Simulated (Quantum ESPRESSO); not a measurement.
# Band extrema and thermoelectric coefficients of GaN (3C polytype, cell built by hand)

Aim: where do the bands of GaN (3C polytype, cell built by hand) have their extrema, how heavy are electrons and holes, and what Seebeck coefficient follows?

Method: DFT PBEsol, scalar-relativistic, plane waves, GBRV ultrasoft pseudopotentials, in Quantum ESPRESSO 7.5.

**1. Starting point**

The structure is cubic, space group F-43m (No. 216). The conventional cell has a = 4.510 Å, b = 4.510 Å, c = 4.510 Å, α = 90.00°, β = 90.00°, γ = 90.00°. Nearest to Ga lie 4 N at 1.95 Å. N has 4 Ga at 1.95 Å nearest. Farther neighbours and most contacts between anions are not listed.

**2. A first look on a coarse mesh**

A coarse mesh with broad smearing shows cheaply whether there is a gap and how far the cell is from rest. The later settings follow from it.

Input file probe.in:

```
&control
   calculation = 'scf'
   prefix = 'x'
   outdir = './tmp'
   pseudo_dir = './pseudo'
   tprnfor = .true.
   tstress = .true.
   verbosity = 'high'
/
&system
   ibrav = 0
   nat = 2
   ntyp = 2
   ecutwfc = 45.0
   ecutrho = 270.0
   occupations = 'smearing'
   smearing = 'gaussian'
   degauss = 0.01
/
&electrons
   conv_thr = 1.0d-07
   mixing_beta = 0.7
   electron_maxstep = 100
/
ATOMIC_SPECIES
 Ga     69.7230  Ga.upf
 N      14.0070  N.upf
CELL_PARAMETERS angstrom
     0.000000000    2.254964000    2.254964000
     2.254964000    0.000000000    2.254964000
     2.254964000    2.254964000    0.000000000
ATOMIC_POSITIONS crystal
 Ga     0.000000000   0.000000000   0.000000000
 N      0.750000000   0.750000000   0.750000000
K_POINTS automatic
 8 8 8 0 0 0
```

Command:

```sh
> OMP_NUM_THREADS=1 mpirun -n 4 pw.x -nk 4 -in probe.in > probe.out
```

Log:

```text
Program PWSCF v.7.5

     This program is part of the open-source Quantum ESPRESSO suite
     for quantum simulation of materials; please cite
         "P. Giannozzi et al., J. Phys.:Condens. Matter 21 395502 (2009);
         "P. Giannozzi et al., J. Phys.:Condens. Matter 29 465901 (2017);
         "P. Giannozzi et al., J. Chem. Phys. 152 154105 (2020);
     in publications or presentations arising from this work. More details at

     Message from routine setup:
     using ibrav=0 with symmetry is DISCOURAGED, use correct ibrav instead

     G-vector sticks info
     --------------------
     sticks:   dense  smooth     PW     G-vecs:    dense   smooth      PW
     Sum         673     451    151                11575     6303    1211

     Using Slab Decomposition

     bravais-lattice index     =            0
     lattice parameter (alat)  =       6.0263  a.u.
     unit-cell volume          =     154.7553 (a.u.)^3
     number of atoms/cell      =            2
     number of atomic types    =            2
     number of electrons       =        24.00
     number of Kohn-Sham states=           16
     kinetic-energy cutoff     =      45.0000  Ry
     charge density cutoff     =     270.0000  Ry
     scf convergence threshold =      1.0E-07
     mixing beta               =       0.7000
     number of iterations used =            8  plain     mixing
     Exchange-correlation= SLA  PW   PSX  PSC
                           (   1   4  10   8   0   0   0)

     celldm(1)=   6.026338  celldm(2)=   0.000000  celldm(3)=   0.000000
     celldm(4)=   0.000000  celldm(5)=   0.000000  celldm(6)=   0.000000

     crystal axes: (cart. coord. in units of alat)
               a(1) = (   0.000000   0.707107   0.707107 )
               a(2) = (   0.707107   0.000000   0.707107 )
               a(3) = (   0.707107   0.707107   0.000000 )

     reciprocal axes: (cart. coord. in units 2 pi/alat)
               b(1) = ( -0.707107  0.707107  0.707107 )
               b(2) = (  0.707107 -0.707107  0.707107 )
               b(3) = (  0.707107  0.707107 -0.707107 )

     PseudoPot. # 1 for Ga read from file:
     ./pseudo/Ga.upf
     Pseudo is Ultrasoft + core correction, Zval = 19.0
     Using radial grid of  871 points,  6 beta functions with:
                l(1) =   0
                l(2) =   0
                l(3) =   1
                l(4) =   1
                l(5) =   2
                l(6) =   2
     Q(r) pseudized with  8 coefficients,  rinner =    1.250   1.250   1.250
                                                       1.250   1.250

     PseudoPot. # 2 for N  read from file:
     ./pseudo/N.upf
     Pseudo is Ultrasoft + core correction, Zval =  5.0
     Using radial grid of  729 points,  4 beta functions with:
                l(1) =   0
                l(2) =   0
                l(3) =   1
                l(4) =   1
     Q(r) pseudized with  8 coefficients,  rinner =    0.900   0.900   0.900

     atomic species   valence    mass     pseudopotential
     Ga               19.00    69.72300     Ga( 1.00)
     N                 5.00    14.00700     N ( 1.00)

     24 Sym. Ops. (no inversion) found

                                    s                        frac. trans.

      isym =  1     identity

 cryst.   s( 1) = (     1          0          0      )
                  (     0          1          0      )
                  (     0          0          1      )

 cart.    s( 1) = (  1.0000000 -0.0000000  0.0000000 )
                  ( -0.0000000  1.0000000  0.0000000 )
                  ( -0.0000000  0.0000000  1.0000000 )

      isym =  2     180 deg rotation - cart. axis [0,0,1]

 cryst.   s( 2) = (     0          1         -1      )
                  (     1          0         -1      )
                  (     0          0         -1      )

 cart.    s( 2) = ( -1.0000000  0.0000000  0.0000000 )
                  (  0.0000000 -1.0000000  0.0000000 )
                  (  0.0000000 -0.0000000  1.0000000 )

      isym =  3     180 deg rotation - cart. axis [0,1,0]

 cryst.   s( 3) = (     0         -1          1      )
                  (     0         -1          0      )
                  (     1         -1          0      )

 cart.    s( 3) = ( -1.0000000 -0.0000000 -0.0000000 )
                  (  0.0000000  1.0000000 -0.0000000 )
                  (  0.0000000  0.0000000 -1.0000000 )

      isym =  4     180 deg rotation - cart. axis [1,0,0]

 cryst.   s( 4) = (    -1          0          0      )
                  (    -1          0          1      )
                  (    -1          1          0      )

 cart.    s( 4) = (  1.0000000  0.0000000 -0.0000000 )
                  ( -0.0000000 -1.0000000 -0.0000000 )
                  ( -0.0000000 -0.0000000 -1.0000000 )

      isym =  5     120 deg rotation - cart. axis [-1,-1,-1]

 cryst.   s( 5) = (     0          0          1      )
[...]
cart.    s( 5) = (  0.0000000  1.0000000 -0.0000000 )
[...]
isym =  6     120 deg rotation - cart. axis [-1,1,1]

 cryst.   s( 6) = (     1         -1          0      )
[...]
cart.    s( 6) = ( -0.0000000 -1.0000000 -0.0000000 )
[...]
isym =  7     120 deg rotation - cart. axis [1,1,-1]

 cryst.   s( 7) = (    -1          1          0      )
[...]
cart.    s( 7) = ( -0.0000000  1.0000000  0.0000000 )
[...]
isym =  8     120 deg rotation - cart. axis [1,-1,1]

 cryst.   s( 8) = (     0          0         -1      )
[...]
cart.    s( 8) = (  0.0000000 -1.0000000  0.0000000 )
[...]
isym =  9     120 deg rotation - cart. axis [1,1,1]

 cryst.   s( 9) = (     0          1          0      )
[...]
cart.    s( 9) = ( -0.0000000  0.0000000  1.0000000 )
[...]
isym = 10     120 deg rotation - cart. axis [-1,1,-1]

 cryst.   s(10) = (    -1          0          1      )
[...]
cart.    s(10) = (  0.0000000 -0.0000000  1.0000000 )
[...]
isym = 11     120 deg rotation - cart. axis [1,-1,-1]

 cryst.   s(11) = (     1          0         -1      )
[...]
cart.    s(11) = (  0.0000000  0.0000000 -1.0000000 )
[...]
isym = 12     120 deg rotation - cart. axis [-1,-1,1]

 cryst.   s(12) = (     0         -1          0      )
[...]
cart.    s(12) = ( -0.0000000 -0.0000000 -1.0000000 )
[...]
isym = 13     inv. 180 deg rotation - cart. axis [1,1,0]

[...]
occupation numbers
[...]
k =-0.2652-0.4419 0.4419 (   795 PWs)   bands (ev):

[...]
occupation numbers
[...]
k =-0.1768-0.3536 0.3536 (   790 PWs)   bands (ev):

[...]
occupation numbers
[...]
k =-0.0884-0.2652 0.2652 (   796 PWs)   bands (ev):

[...]
occupation numbers
[...]
k = 0.0000-0.1768 0.1768 (   799 PWs)   bands (ev):

[...]
occupation numbers
[...]
k = 0.3536 0.0000 0.0000 (   817 PWs)   bands (ev):

[...]
occupation numbers
[...]
k = 0.4419 0.0884-0.0884 (   792 PWs)   bands (ev):

[...]
occupation numbers
[...]
k =-0.1768-0.5303 0.5303 (   788 PWs)   bands (ev):

[...]
occupation numbers
[...]
k =-0.0884-0.4419 0.4419 (   787 PWs)   bands (ev):

[...]
occupation numbers
[...]
k = 0.0000-0.3536 0.3536 (   792 PWs)   bands (ev):

[...]
k = 0.5303-0.0000 0.0000 (   789 PWs)   bands (ev):

[...]
k =-0.0884-0.6187 0.6187 (   780 PWs)   bands (ev):

[...]
k = 0.0000-0.5303 0.5303 (   786 PWs)   bands (ev):

[...]
k =-0.7071 0.0000 0.0000 (   790 PWs)   bands (ev):

[...]
k = 0.3536 0.1768 0.0000 (   788 PWs)   bands (ev):

[...]
occupation numbers
[...]
k =-0.2652-0.4419 0.6187 (   788 PWs)   bands (ev):

[...]
occupation numbers
[...]
k =-0.1768-0.3536 0.5303 (   782 PWs)   bands (ev):

[...]
occupation numbers
[...]
k =-0.1768-0.5303 0.7071 (   793 PWs)   bands (ev):

[...]
occupation numbers
[...]
k =-0.0884-0.4419 0.6187 (   783 PWs)   bands (ev):

[...]
occupation numbers
[...]
k = 0.0000-0.3536 0.5303 (   779 PWs)   bands (ev):

[...]
occupation numbers
[...]
k =-0.7071 0.1768-0.0000 (   778 PWs)   bands (ev):

   -81.8357 -81.8357 -81.8355  -4.1360  -2.6316  -2.5086  -2.4352  -2.3660
    -0.5800   4.6695   7.4164   7.4495  15.1273  18.0372  21.9624  22.8316

     occupation numbers
     1.0000   1.0000   1.0000   1.0000   1.0000   1.0000   1.0000   1.0000
     1.0000   1.0000   1.0000   1.0000   0.0000   0.0000   0.0000   0.0000

          k =-0.7071 0.3536 0.0000 (   772 PWs)   bands (ev):

   -81.8355 -81.8355 -81.8354  -4.1346  -2.5965  -2.5705  -2.4142  -2.4106
    -0.4351   4.9173   6.9293   6.9776  16.7735  18.9932  20.8366  21.5839

     occupation numbers
     1.0000   1.0000   1.0000   1.0000   1.0000   1.0000   1.0000   1.0000
     1.0000   1.0000   1.0000   1.0000   0.0000   0.0000   0.0000   0.0000

     the Fermi energy is    11.3987 ev

!    total energy              =    -435.16891945 Ry
     estimated scf accuracy    <          3.6E-09 Ry
     smearing contrib. (-TS)   =      -0.00000000 Ry
     internal energy E=F+TS    =    -435.16891945 Ry

     The total energy is F=E-TS. E is the sum of the following terms:
     one-electron contribution =    -337.37518995 Ry
     hartree contribution      =     181.20212218 Ry
     xc contribution           =     -53.46131274 Ry
     ewald contribution        =    -225.53453895 Ry

     convergence has been achieved in   9 iterations

     Forces acting on atoms (cartesian axes, Ry/au):

     atom    1 type  1   force =     0.00000000    0.00000000    0.00000000
     atom    2 type  2   force =    -0.00000000    0.00000000   -0.00000000
     The non-local contrib.  to forces
     atom    1 type  1   force =     0.00000000    0.00000000   -0.00000000
     atom    2 type  2   force =     0.00000000    0.00000000    0.00000000
     The ionic contribution  to forces
     atom    1 type  1   force =     0.00000000    0.00000000    0.00000000
     atom    2 type  2   force =     0.00000000    0.00000000    0.00000000
     The local contribution  to forces
     atom    1 type  1   force =    -0.00000000    0.00000000    0.00000000
     atom    2 type  2   force =    -0.00000000   -0.00000000   -0.00000000
     The core correction contribution to forces
     atom    1 type  1   force =     0.00000000    0.00000000   -0.00000000
     atom    2 type  2   force =    -0.00000000   -0.00000000   -0.00000000
     The Hubbard contrib.    to forces
     atom    1 type  1   force =     0.00000000    0.00000000    0.00000000
     atom    2 type  2   force =     0.00000000    0.00000000    0.00000000
     The SCF correction term to forces
     atom    1 type  1   force =    -0.00000000    0.00000000   -0.00000000
     atom    2 type  2   force =     0.00000000   -0.00000000   -0.00000000

     Total force =     0.000000     Total SCF correction =     0.000000

     Computing stress (Cartesian axis) and pressure

          total   stress  (Ry/bohr**3)                   (kbar)     P=      -20.05
  -0.00013629  -0.00000000  -0.00000000          -20.05       -0.00       -0.00
  -0.00000000  -0.00013629   0.00000000           -0.00      -20.05        0.00
  -0.00000000   0.00000000  -0.00013629           -0.00        0.00      -20.05

     kinetic stress (kbar)  21356.82      0.00      0.00
                                0.00  21356.82      0.00
                                0.00      0.00  21356.82

     local   stress (kbar)  -2779.71     -0.00     -0.00
                               -0.00  -2779.71     -0.00
                               -0.00     -0.00  -2779.71

     nonloc. stress (kbar)   9832.00     -0.00     -0.00
                               -0.00   9832.00      0.00
                               -0.00     -0.00   9832.00

     hartree stress (kbar)  57414.85     -0.00     -0.00
                               -0.00  57414.85     -0.00
                               -0.00     -0.00  57414.85

     exc-cor stress (kbar)  -6632.09     -0.00      0.00
                               -0.00  -6632.09      0.00
                                0.00      0.00  -6632.09

     corecor stress (kbar)  -7750.11      0.00      0.00
                                0.00  -7750.11      0.00
                                0.00      0.00  -7750.11

     ewald   stress (kbar) -71461.81      0.00      0.00
                                0.00 -71461.81      0.00
                                0.00      0.00 -71461.81

     hubbard stress (kbar)      0.00      0.00      0.00
                                0.00      0.00      0.00
                                0.00      0.00      0.00

     DFT-D   stress (kbar)      0.00      0.00      0.00
[...]
XDM     stress (kbar)      0.00      0.00      0.00
[...]
dft-nl  stress (kbar)      0.00      0.00      0.00
                                0.00      0.00      0.00
                                0.00      0.00      0.00

     TS-vdW  stress (kbar)      0.00      0.00      0.00
                                0.00      0.00      0.00
                                0.00      0.00      0.00

     MDB     stress (kbar)      0.00      0.00      0.00
                                0.00      0.00      0.00
                                0.00      0.00      0.00

     3D-RISM stress (kbar)      0.00      0.00      0.00
                                0.00      0.00      0.00
                                0.00      0.00      0.00

     Writing all to output data dir ./tmp/x.save/ :
     XML data file, charge density, pseudopotentials, collected wavefunctions

   JOB DONE.
```

Elapsed: 2.2 s, on 4 MPI ranks of Arm Neoverse V2, shared host; peak memory 0.08 GiB.

This step gave:

```yaml
free_energy: -5920.7748 eV
energy_per_atom: -2960.3874 eV
volume_per_atom: 11.47 Å³
pressure: -2.005 GPa
gap_on_the_ground_state_mesh: 1.672 eV
```

The cell starts stretched (-2.0 GPa), and the mesh shows a gap of 1.67 eV.

(Continued in part 2 of 5.)

[Launcher and loader lines and one remark on files are left out of these logs.]

[Logs are printed without paths, hosts, clocks, repeated set-up lines and the standing remarks that a program may print on its own settings, such as how far it seeks lower states.]

[Hosts, paths, dates, database ids (printed as entryN), source tags and the programs' standing remarks are cut or masked in the printed files.]
